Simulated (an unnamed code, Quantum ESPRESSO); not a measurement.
# F-CC-F chair, 1 layer: the dipole at a withheld member of a series

Method. Quantum ESPRESSO 7.5, PBE, GBRV ultrasoft. Cell and atoms are relaxed without a field with a D3(BJ) correction and then held. Sawtooth field with dipole correction, 17 Å of vacuum in the starting cell, Fermi-Dirac smearing of 0.002 Ry; bands along a path at each field. The series steps the field along the normal.

```tsv
field along the normal	dipole (e Å)
0 V/Å	0.0000
0.05 V/Å	0.0056
0.1 V/Å	0.0112
0.2 V/Å	0.0224
0.4 V/Å	0.0449
```

To predict: What is the dipole at 0.3 V/Å?

By hand: The rows at 0.2 V/Å and 0.4 V/Å give a slope of (0.0449 − (0.0224))/(0.4 − (0.2)) = 0.1125, so a straight line gives 0.0336 e Å. A parabola through these and the row at 0.1 V/Å gives 0.0336 e Å.

**The withheld run.** 0.0337 e Å. The line misses by −0.0001 and the parabola by −0.0001 e Å. Both misses are under 5 % of the step from the nearer row.

Caveats: Ions are held; semilocal gaps are too small; in strong fields empty levels can belong to the vacuum; one stacking. Members without a usable value, or on the other side of zero field or charge, are not listed.

Measured cost of this study's runs, whether or not they are used above (PBE, CF, 4 atoms), all on 4 MPI ranks of Intel Xeon Platinum 8488C (Sapphire Rapids), shared host:

| program | run | k-mesh | cutoff | runs | wall time |
| --- | --- | --- | --- | --- | --- |
| Quantum ESPRESSO's pw.x | SCF | 12×12×1 | 40 Ry | 11 | 9.5 to 12 s each |
| Quantum ESPRESSO's pp.x | post-processing | – | – | 11 | 1.3 to 1.4 s each |
| Quantum ESPRESSO's pw.x | bands at fixed density | – | 40 Ry | 11 | 4.8 to 5.4 s each |

Each time is that of one step. Some steps read the files of earlier runs, which need not all be listed here.

[Logs are printed without paths, hosts, clocks, repeated set-up lines and the standing remarks that a program may print on its own settings, such as how far it seeks lower states.]
